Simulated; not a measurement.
Records of electronic-structure calculations.

```
In2Se2 monolayer in a perpendicular field
1.0
     4.02682    0.00000    0.00000
    -2.01341    3.48733    0.00000
     0.00000    0.00000   23.38502
Se In
2 2
Direct
  0.33333 0.66667 0.38486
  0.33333 0.66667 0.61514
  0.00000 0.00000 0.44025
  0.00000 0.00000 0.55975
# method: plane-wave DFT, PBE-D3(BJ), built-in PAW (and 1 further level or step)
# program: unnamed code
# settings of one run: cutoff 420 eV, 12×12×1 k-mesh, smearing width 0.02585 eV, 1 layers, stack In2Se2 monolayer
# cost: 4 runs, 3.8 min in all on 2 threads of Arm Neoverse V1, shared host (the runs of this entry)
# notes: The program’s warnings: xc potential rough in thin density. Semilocal functionals give gaps that are too small, and excitons are not included. Spin-orbit coupling is left out, which matters for the bands of elements this heavy.
# gap without field: 1.63 eV
# ionisation energy, upper face: 5.99 eV
# electron affinity, upper face: 4.36 eV
# equivalent conductor thickness, atoms held: 7.28 Å
```

[Logs are printed without paths, hosts, clocks, repeated set-up lines and the standing remarks that a program may print on its own settings, such as how far it seeks lower states.]

[Hosts, paths, dates, database ids (printed as entryN), source tags and the programs' standing remarks are cut or masked in the printed files.]

[Maps of the electrostatic potential energy from the program leave out the sawtooth potential of an applied field or a dipole correction, so their vacuum need not be flat; planar profiles and work functions include it.]
